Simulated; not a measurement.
# Stack of 2H-NbSTe under TaSi2As4, upper layer turned by 180° in a perpendicular field

What dipole does a perpendicular field induce in the stack of 2H-NbSTe under TaSi2As4, upper layer turned by 180°? A positive field points along +c.

Calculated with an electronic-structure code; plane-wave DFT, PBE-D3(BJ), built-in PAW, in the first sound run; inputs show where later runs differ.

## (1) Set-up

The cell holds 10 atoms: 1 Te, 1 Nb, 1 S, 4 As, 2 Si and 1 Ta. Cell: a = 3.625 Å, b = 3.625 Å, c = 62.617 Å, α = 90.0°, β = 90.0°, γ = 120.0°. Regions: layer 1: 2H-NbSTe, 3 atoms (1 Te, 1 Nb and 1 S); layer 2: TaSi2As4, 7 atoms (4 As, 2 Si and 1 Ta). Vacuum lies along c.

## (2) Relaxation

The starting cell is a guess, so the in-plane lattice and the atoms are relaxed first, with the slab cut off from its images along the normal.

Input file input.yaml:

```yaml
crystal:
  lattice:
    - [3.625216, 0.0, 0.0]
    - [-1.812608, 3.1395291502, 0.0]
    - [0.0, 0.0, 62.6174629175]
  atoms:
    - { symbol: Te, position: [0.3333333333, 0.6666666667, 0.3736976701] }
    - { symbol: Nb, position: [0.0, 0.0, 0.4052447595], spin: 1.0 }
    - { symbol: S, position: [0.3333333333, 0.6666666667, 0.4284586601] }
    - { symbol: As, position: [0.3333333333, 0.6666666667, 0.4763686179] }
    - { symbol: Si, position: [0.0, 0.0, 0.488537286] }
    - { symbol: As, position: [0.0, 0.0, 0.5241503546] }
    - { symbol: Ta, position: [0.3333333333, 0.6666666667, 0.5513354739], spin: 1.0 }
    - { symbol: As, position: [0.0, 0.0, 0.5785205932] }
    - { symbol: Si, position: [0.0, 0.0, 0.6141336617] }
    - { symbol: As, position: [0.3333333333, 0.6666666667, 0.6263023299] }
  periodic: [true, true, false]
magnetization:
  spin_polarized: true
kpoints:
  mp_grid: { grid: [12, 12, 1] }
hamiltonian:
  xc: pbe
  dispersion: d3bj
scf:
  occupations: { method: fermi_dirac, width: 0.05 }
  convergence: { dr2_threshold: 1.0e-09 }
relax:
  f_tol: 0.004
  max_steps: 90
  cell: {}
output:
  write_potential: true
  write_density: true
  volumetric_format: npy
```

Started as:

```console
$ dft run input.yaml --threads 4 --pin off --max-ram 12288MiB --backend cpu --events-out ev --progress --plain --runs-dir out
```

Numbers of over 12 decimals in the logs are rounded to 6 here.

Output:

```text
Warning: relax.cell: scf.convergence.dr2_threshold = 1e-9 eV is looser than the 1.50028192207e-10 eV advised for a relaxation that steers and ends on the stress (1e-10 eV for each atom of the cell: 10, times the square of relax.cell.stress_2d_tol = 0.05 N/m over 25.8 Å (the atoms' height at the walk's start and 5 Å past either face), 1.937e-2 GPa, over a crystal's default 0.05). What an SCF threshold leaves in a stress goes as its square root, and in the free energy as the threshold itself, and one threshold admits the most on a small cell: [figures from the program's tests cut] Set scf.convergence.dr2_threshold to 1.50028192207e-10 eV or tighter. [rest of the remark cut]
Engine: dft, x86_64-unknown-linux-gnu
Pseudopotentials: kind: paw
Pseudopotential: Te, paw, valence charge 16, recommended cutoff 420 eV (normal), Te.paw
Pseudopotential: Nb, paw, valence charge 13, recommended cutoff 420 eV (normal), Nb.paw
Pseudopotential: S, paw, valence charge 6, recommended cutoff 420 eV (normal), S.paw
Pseudopotential: As, paw, valence charge 15, recommended cutoff 420 eV (normal), As.paw
Pseudopotential: Si, paw, valence charge 4, recommended cutoff 420 eV (normal), Si.paw
Pseudopotential: Ta, paw, valence charge 13, recommended cutoff 420 eV (normal), Ta.paw
Functional definition: PBE
  parameter kappa = 0.804
  parameter beta = 0.066725
  exchange = pbe_x(kappa = kappa, mu = beta*pi^2/3)
  correlation = pbe_c(beta = beta)
Crystal: 10 atoms, lattice volume = 712.679 Å³
Basis set: ecut = 420 eV, 13733 PW (Γ), exchange–correlation on 50×50×864 points (8 copies of the dense FFT grid, shifted against one another)
Bands: 71, of which v1, the nominal top of the filled ones, is band 58 counted from 1 (57 counted from 0)
Symmetry: 6 space group operations
Space group: P3m1 (ITA 156), of the structure as read, at distance tolerance 8.9e-5 Å
Magnetic group: BNS 156.49 (UNI 1279), of the structure as read, at distance tolerance 8.9e-5 Å
k-points: 19 of 144 (time reversal used)
Non-local potential: Te, projectors of the file, l = 0: 2, l = 1: 2, l = 2: 2, l = 3: 2
Non-local potential: Nb, projectors of the file, l = 0: 3, l = 1: 2, l = 2: 2, l = 3: 1
Non-local potential: S, projectors of the file, l = 0: 2, l = 1: 2, l = 2: 2
Non-local potential: As, projectors of the file, l = 0: 2, l = 1: 2, l = 2: 3, l = 3: 1
Non-local potential: Si, projectors of the file, l = 0: 2, l = 1: 2, l = 2: 2
Non-local potential: Ta, projectors of the file, l = 0: 3, l = 1: 2, l = 2: 2, l = 3: 1
PAW form: soft (Blöchl's): semilocal exchange-correlation on the pseudo side does not see the compensation charge
PAW one-centre angular grid: Te, 590 points (default); XC on 64 Gauss nodes
PAW one-centre angular grid: Nb, 590 points (default); XC on 64 Gauss nodes
PAW one-centre angular grid: S, 110 points (default); XC on 64 Gauss nodes
PAW one-centre angular grid: As, 590 points (default); XC on 64 Gauss nodes
PAW one-centre angular grid: Si, 110 points (default); XC on 64 Gauss nodes
PAW one-centre angular grid: Ta, 590 points (default); XC on 64 Gauss nodes
Initial density: superposition of atomic densities (neutral atoms: chi_scale 0, normalization atom)
Starting moments: Σ|m| = 2 μB on 2 of 10 sites
Initial wavefunctions: pseudopotential atomic-orbital guess
Functional: x = pbe(κ = 0.804, μ = 0.219515), c = pbe(β = 0.066725)
SCF iter   1: F=—  HF=-43068.817083 eV  |F-HF|=—  |Δ(HF+E_count)|=         —  Δρ=1.39e-2 (↑1.39e-2 ↓1.23e-2)  dr2=1.36e1  dr2_m=5.71e-2  M=1.262 μB ∫|m|=1.579 μB  β_m=0.30  ethr=3.10e-3  ⟨swp⟩=12.8  Hψ=15160  notcnv=0  defer=22
Mixer restart at iter 1: flushing history
preconditioner: auto → LDOS  [metal: Δε(μ)=0.060 eV  Ē_g=8.209 eV  σ=0.050 eV  W_gap=0.28  n_scr=70 (ndim 8)  ℏωp=9.8 eV  f_vac=0.682  D(μ)=2.87/eV (n_scr^D=16)]
spin=Collinear: LDOS preconditioning applied to the charge; magnetization (m = ρ↑ − ρ↓) channel mixes plain (no charge-response kernel on spin).
SCF iter   2: F=—  HF=-43067.882637 eV  |F-HF|=—  |Δ(HF+E_count)|=   9.34e-1  Δρ=8.84e-3 (↑8.84e-3 ↓7.93e-3)  dr2=4.89e0  dr2_m=2.83e-2  M=1.326 μB ∫|m|=1.569 μB  β_m=0.50  ethr=3.10e-3  ⟨swp⟩=3.1  Hψ=4381  notcnv=0  defer=188
SCF iter   3: F=—  HF=-43067.673152 eV  |F-HF|=—  |Δ(HF+E_count)|=   2.09e-1  Δρ=2.26e-3 (↑2.26e-3 ↓2.21e-3)  dr2=1.58e-1  dr2_m=4.73e-3  M=1.240 μB ∫|m|=1.418 μB  β_m=0.55  ethr=3.10e-3  ⟨swp⟩=3.4  Hψ=4429  notcnv=0  defer=188
SCF iter   4: F=—  HF=-43067.699189 eV  |F-HF|=—  |Δ(HF+E_count)|=         —  Δρ=1.72e-3 (↑1.72e-3 ↓1.28e-3)  dr2=1.58e-1  dr2_m=1.08e-2  M=0.992 μB ∫|m|=1.102 μB  β_m=0.55  ethr=1.36e-4  ⟨swp⟩=5.6  Hψ=6576  notcnv=0  defer=126
SCF iter   5: F=—  HF=-43067.699412 eV  |F-HF|=—  |Δ(HF+E_count)|=   2.22e-4  Δρ=9.75e-4 (↑9.75e-4 ↓8.02e-4)  dr2=1.10e-2  dr2_m=4.29e-3  M=0.936 μB ∫|m|=1.019 μB  β_m=0.69  ethr=1.36e-4  ⟨swp⟩=2.7  Hψ=3548  notcnv=0  defer=126
SCF iter   6: F=—  HF=-43067.702130 eV  |F-HF|=—  |Δ(HF+E_count)|=   2.72e-3  Δρ=5.72e-4 (↑5.72e-4 ↓4.50e-4)  dr2=1.58e-2  dr2_m=1.52e-3  M=0.857 μB ∫|m|=0.917 μB  β_m=0.69  ethr=9.48e-6  ⟨swp⟩=3.1  Hψ=5560  notcnv=0  defer=126
SCF iter   7: F=—  HF=-43067.703226 eV  |F-HF|=—  |Δ(HF+E_count)|=   1.10e-3  Δρ=2.94e-4 (↑2.55e-4 ↓2.94e-4)  dr2=4.14e-4  dr2_m=4.82e-4  M=0.780 μB ∫|m|=0.822 μB  β_m=0.85  ethr=9.48e-6  ⟨swp⟩=2.9  Hψ=4861  notcnv=0  defer=126
SCF iter   8: F=—  HF=-43067.704092 eV  |F-HF|=—  |Δ(HF+E_count)|=   8.65e-4  Δρ=1.86e-4 (↑1.76e-4 ↓1.86e-4)  dr2=1.08e-4  dr2_m=2.05e-4  M=0.714 μB ∫|m|=0.751 μB  β_m=0.92  ethr=3.57e-7  ⟨swp⟩=3.8  Hψ=6004  notcnv=0  defer=126
SCF iter   9: F=—  HF=-43067.704728 eV  |F-HF|=—  |Δ(HF+E_count)|=   6.36e-4  Δρ=5.49e-5 (↑5.49e-5 ↓3.67e-5)  dr2=3.69e-4  dr2_m=8.48e-6  M=0.611 μB ∫|m|=0.641 μB  β_m=0.86  ethr=9.32e-8  ⟨swp⟩=4.5  Hψ=6960  notcnv=0  defer=126
SCF iter  10: F=—  HF=-43067.704733 eV  |F-HF|=—  |Δ(HF+E_count)|=   5.08e-6  Δρ=3.24e-5 (↑3.24e-5 ↓2.82e-5)  dr2=1.67e-5  dr2_m=5.34e-6  M=0.605 μB ∫|m|=0.634 μB  β_m=0.93  ethr=9.32e-8  ⟨swp⟩=3.0  Hψ=5211  notcnv=0  defer=125
SCF iter  11: F=—  HF=-43067.704772 eV  |F-HF|=—  |Δ(HF+E_count)|=   3.91e-5  Δρ=1.58e-5 (↑1.58e-5 ↓1.51e-5)  dr2=6.61e-6  dr2_m=1.18e-6  M=0.597 μB ∫|m|=0.626 μB  β_m=0.88  ethr=1.44e-8  ⟨swp⟩=3.0  Hψ=5931  notcnv=0  defer=125
SCF iter  12: F=—  HF=-43067.704772 eV  |F-HF|=—  |Δ(HF+E_count)|=   1.47e-7  Δρ=1.00e-5 (↑7.81e-6 ↓1.00e-5)  dr2=9.46e-6  dr2_m=4.32e-7  M=0.595 μB ∫|m|=0.625 μB  β_m=0.93  ethr=5.69e-9  ⟨swp⟩=3.0  Hψ=5841  notcnv=0  defer=125
[...]
Basis set: ecut = 420 eV, 13391 PW (Γ), exchange–correlation on 48×48×864 points (8 copies of the dense FFT grid, shifted against one another)
Initial wavefunctions: pseudopotential atomic-orbital guess (no wavefunctions were taken with the density)
iter 1 solved again at ethr=2.60e-7 eV; its pass at ethr=3.10e-3 eV (dr2=3.01e-4 eV) is discarded
SCF iter   1: F=—  HF=-43069.488659 eV  |F-HF|=—  |Δ(HF+E_count)|=         —  Δρ=5.97e-6 (↑5.97e-6 ↓5.89e-6)  dr2=2.17e-7  dr2_m=6.48e-10  M=0.550 μB ∫|m|=0.568 μB  β_m=0.65  ethr=2.60e-7  ⟨swp⟩=6.3  Hψ=27839  notcnv=0
eigensolver tolerance schedule: the retry pair's looser diagonalisation over-reported the residual by 1387.21 of it (diagonalisation noise at 0.13 of the residual, at the tolerance the schedule requests for it); recorded, not acted on — ethr = c·dr2/N_el stays at c = 1.0e-1
spin=Collinear: LDOS preconditioning applied to the charge; magnetization (m = ρ↑ − ρ↓) channel mixes plain (no charge-response kernel on spin).
SCF iter   2: F=—  HF=-43069.488888 eV  |F-HF|=—  |Δ(HF+E_count)|=   2.29e-4  Δρ=2.28e-6 (↑2.28e-6 ↓2.26e-6)  dr2=9.50e-8  dr2_m=9.35e-11  M=0.550 μB ∫|m|=0.568 μB  β_m=0.49  ethr=1.87e-10  ⟨swp⟩=5.0  Hψ=8328  notcnv=0
SCF iter   3: F=—  HF=-43069.488888 eV  |F-HF|=—  |Δ(HF+E_count)|=   2.33e-8  Δρ=1.15e-6 (↑1.15e-6 ↓1.13e-6)  dr2=1.03e-8  dr2_m=1.56e-11  M=0.550 μB ∫|m|=0.568 μB  β_m=0.56  ethr=8.19e-11  ⟨swp⟩=2.5  Hψ=4676  notcnv=0
SCF iter   4: F=—  HF=-43069.488888 eV  |F-HF|=—  |Δ(HF+E_count)|=   1.83e-8  Δρ=2.02e-7 (↑2.02e-7 ↓1.98e-7)  dr2=1.87e-9  dr2_m=3.54e-12  M=0.550 μB ∫|m|=0.568 μB  β_m=0.56  ethr=8.89e-12  ⟨swp⟩=3.2  Hψ=5174  notcnv=0
SCF iter   5: F=—  HF=-43069.488888 eV  |F-HF|=—  |Δ(HF+E_count)|=   1.83e-9  Δρ=5.77e-8 (↑5.77e-8 ↓5.41e-8)  dr2=2.17e-10  dr2_m=2.54e-12  M=0.550 μB ∫|m|=0.568 μB  β_m=0.60  ethr=1.61e-12  ⟨swp⟩=2.9  Hψ=4277  notcnv=0
SCF iter   6: F=-43069.488888 eV  HF=-43069.488888 eV  |F-HF|=4.58e-10  |Δ(HF+E_count)|=   1.20e-9  Δρ=2.82e-8 (↑2.82e-8 ↓2.05e-8)  dr2=1.15e-10  dr2_m=7.46e-13  M=0.550 μB ∫|m|=0.568 μB  ethr=1.00e-12  ⟨swp⟩=13.0  Hψ=19599  notcnv=0
SCF 9 converged in 6 iterations: F = -43069.488888 eV  dr2 = 1.15e-10
relax step   9: F+E_penalty+E_count = -43069.48888797 eV  Δ(F+E_penalty+E_count) = +6.735e-4 eV  max|allowed force component| = 1.210e-3 eV/Å  Δτ_max = 0.0000 Å  P = -0.002 N/m  Ω = 697.091 Å³  fix = [c, alpha, beta]  reactions: c -0.000 N/m  stress off target by 1.85e-3 N/m on what of the cell is left free  SCF on the basis re-selected at this cell (its energy is not comparable with the rows above)  (6 SCF iters)
basis re-selected at this cell: Δ(F+E_penalty+E_count) = +6.735e-4 eV, ΔP = -0.007 N/m vs the last step (what re-selecting the basis moved, of the pressure what is left beyond the Pulay correction that the steps carried, after the strain that the cell walked since its last selection, with what the two solves' SCF thresholds leave and, on support functions, any second-order correction that the steps lacked; it is no measure of the basis error at this ecutwfc). The dense FFT grid was sized anew with the basis: this SCF ran on 24×24×432 points, the steps before it on 25×25×432, so part of this shift can come from that change (see relax.cell in the input reference). [rest of the remark cut]
WARN: The output density's exchange-correlation potential varies sharply where the density is thin. Do not read a vacuum level from v_tot or v_xc, or from such a field of the output density. On a cell that repeats whose density bears no net charge and no dipole along the vacuum's axis use v_es (v_loc + v_h of the components); under efield.dipole_correction with no amplitude use v_es + v_field, which holds any externa [...]
SCF converged after 6 iterations
Magnetization: 0.5496 μB (58.2748 up, 57.7252 down)
Absolute magnetization: 0.5687 μB (∫|ρ↑−ρ↓|, with the PAW one-centre terms)
Spin contamination: 0.0500 ħ² per cell (⟨S²⟩ above its minimum at these occupations)
Per-site moments (μB) at R_I (Å): [(0.0038918, 1.169002), (0.260623, 1.023424), (0.034961, 1.023424), (0.000985245, 0.969912), (0.00105293, 0.967381), (0.000380129, 0.967381), (0.0073589, 1.068023), (1.2165894308168479e-5, 0.964561), (0.000371522, 0.964561), (0.000229317, 0.970288)]
Free energy (F): -43069.488888 eV
Harris-Foulkes:  -43069.488888 eV  (|F-HF|=4.58e-10)
Internal energy: -43069.443464 eV  (E = F + TS)
E sigma→0 (E₀):  -43069.466176 eV
Entropy (-TS):   -0.045424 eV (-4.542 meV/atom)
Fermi energy:    -4.935139 eV
--- Per-component energies (eV) ---
  E_band       = -3228.527259
  E_kinetic    = 1544.571544
  E_local      = -1014912.560636  (includes V_loc(G=0)·N_el)
  E_nonlocal   = -2778.113426
  E_hartree    = 506810.960794
  E_xc         = -1044.384279
  E_vxc        = -1021.404343  (∫ρ·V_xc dr)
  E_paw        = -25099.426827  (= ΣΔE_a)
  E_vpaw       = 317.058011  (= ΣTr[D̂ρ^β])
  E_aug_tail   = -0.000003  (compensation charges beyond the density's cutoff)
  E_ewald      = 492413.293272
  E_disp       = -3.783902  (pairwise vdW)
  E_smearing   = -0.045424  (= −TS)
  E_closure    = 0.000000  (closes the sum)
  Σ components = -43069.488888   (vs F -43069.488888, Δ=0.00e0)
--- Forces (eV/Å), atoms counted from 1 ---
  atom   1  Te     0.00000000    -0.00000000    -0.00013778
  atom   2  Nb     0.00000000     0.00000000     0.00120968
  atom   3  S      0.00000000     0.00000000    -0.00095514
  atom   4  As    -0.00000000    -0.00000000    -0.00116481
  atom   5  Si     0.00000000    -0.00000000    -0.00033271
  atom   6  As    -0.00000000     0.00000000     0.00064303
  atom   7  Ta    -0.00000000     0.00000000     0.00072225
  atom   8  As    -0.00000000     0.00000000     0.00018075
  atom   9  Si     0.00000000    -0.00000000    -0.00016710
  atom  10  As    -0.00000000     0.00000000     0.00000177
  max |Σ_I F_I| component: 5.15e-8 eV/Å
--- 2D stress c σ (N/m, compression-positive) ---
       -0.001847       0.000000      -0.000000
        0.000000      -0.001847      -0.000000
       -0.000000      -0.000000      -0.000000
  P = ½ c Tr σ = -0.0018 N/m
--- Band table (eV; the first three rows and the last of 38) ---
  k-point 0 ↑: bands = [... 54 lower, -5.4599, -5.0844, -5.0844, -4.7331, -3.8639, -2.3418, -2.3418, -2.2405, ... 9 higher]
  k-point 1 ↑: bands = [... 54 lower, -5.6488, -5.2884, -5.2366, -4.7085, -4.0256, -2.4827, -2.2458, -2.2440, ... 9 higher]
  k-point 2 ↑: bands = [... 54 lower, -5.8747, -5.7331, -5.5936, -4.8248, -4.4713, -2.9511, -2.7289, -2.6148, ... 9 higher]
  k-point 18 ↓: bands = [... 54 lower, -6.7641, -6.2648, -5.6757, -4.6265, -4.1805, -3.4804, -3.3736, -3.0712, ... 9 higher]
  the weakly bound empty levels are not read free of the cell's end (no_gap_told)
--- Relaxed structure (8 steps of the walk, 8 accepted, 1 SCFs on fresh bases) ---
  F+E_penalty+E_count = -43069.48888797 eV   max|allowed force component| = 1.210e-3 eV/Å   (the final SCF, on the basis selected at the relaxed cell)
  cell:  # Å, volume = 697.0910 Å³
    - [3.585351, 0.0, 0]
    - [-1.792676, 3.105005, 0]
    - [0, 0, 62.6174629175]
  atoms:
    - { symbol: Te, position: [0.333333, 0.666667, 0.367495] }
    - { symbol: Nb, position: [0, -3.700743415524895e-17, 0.398406] }
    - { symbol: S, position: [0.333333, 0.666667, 0.420248] }
    - { symbol: As, position: [0.333333, 0.666667, 0.474276] }
    - { symbol: Si, position: [0, -3.700743415524895e-17, 0.492086] }
    - { symbol: As, position: [0, -3.700743415524895e-17, 0.529538] }
    - { symbol: Ta, position: [0.333333, 0.666667, 0.554375] }
    - { symbol: As, position: [0, -3.700743415524895e-17, 0.579267] }
    - { symbol: Si, position: [0, -3.700743415524895e-17, 0.616610] }
    - { symbol: As, position: [0.333333, 0.666667, 0.634450] }
```

Run time: 7.8 min. Hardware: 4 threads of Intel Xeon Platinum 8488C (Sapphire Rapids), shared host; peak memory 2.5 GiB.

Step by step:

```csv
step,energy less that of the first step (eV),largest force component (eV/Å),volume (Å³)
1,0.0000,3.3022,712.68
2,-1.5302,1.1276,704.09
3,-1.7100,0.3258,696.02
4,-1.7707,0.2617,699.23
5,-1.7837,0.0809,697.99
6,-1.7844,0.0621,696.34
7,-1.7848,0.0167,697.05
8,-1.7848,0.0012,697.09
9*,-1.7841,0.0012,697.09
```

Relaxation steps marked * repeat the geometry before them on a plane-wave basis chosen anew for their cell, so energy and pressure can jump there.

The run keeps the 6 symmetry operations that it works with, so distortions that break them were not tested.

```csv
cell as run,before,after,change
a (Å),3.625,3.585,-1.1 %
b (Å),3.625,3.585,-1.1 %
```

The atoms that moved most (Å, along periodic axes as changes of fractional coordinates times the final cell, across vacuum about the mean position):

```csv
atom,dx,dy,dz,length
S3,0.000,0.000,-0.514,0.514
As10,0.000,0.000,0.510,0.510
Nb2,0.000,0.000,-0.428,0.428
Te1,0.000,0.000,-0.388,0.388
As6,0.000,0.000,0.337,0.337
Si5,0.000,0.000,0.222,0.222
Ta7,0.000,0.000,0.190,0.190
Si9,0.000,0.000,0.155,0.155
```

Numbers from this step:

- energy at zero smearing: -43069.4662 eV
- total moment: 0.5496 μB

Site moment by atom:

```csv
atom,site moment (μB)
Te1,0.004
Nb2,0.261
S3,0.035
As4,0.001
Si5,0.001
As6,0.000
Ta7,0.007
As8,0.000
Si9,0.000
As10,0.000
```

The lattice constant a goes from 3.625 to 3.585 Å.

[end of part 1 of 4]

[Logs are printed without paths, hosts, clocks, repeated set-up lines and the standing remarks that a program may print on its own settings, such as how far it seeks lower states.]

[Hosts, paths, dates, database ids (printed as entryN), source tags and the programs' standing remarks are cut or masked in the printed files.]

[Maps of the electrostatic potential energy from the program leave out the sawtooth potential of an applied field or a dipole correction, so their vacuum need not be flat; planar profiles and work functions include it.]
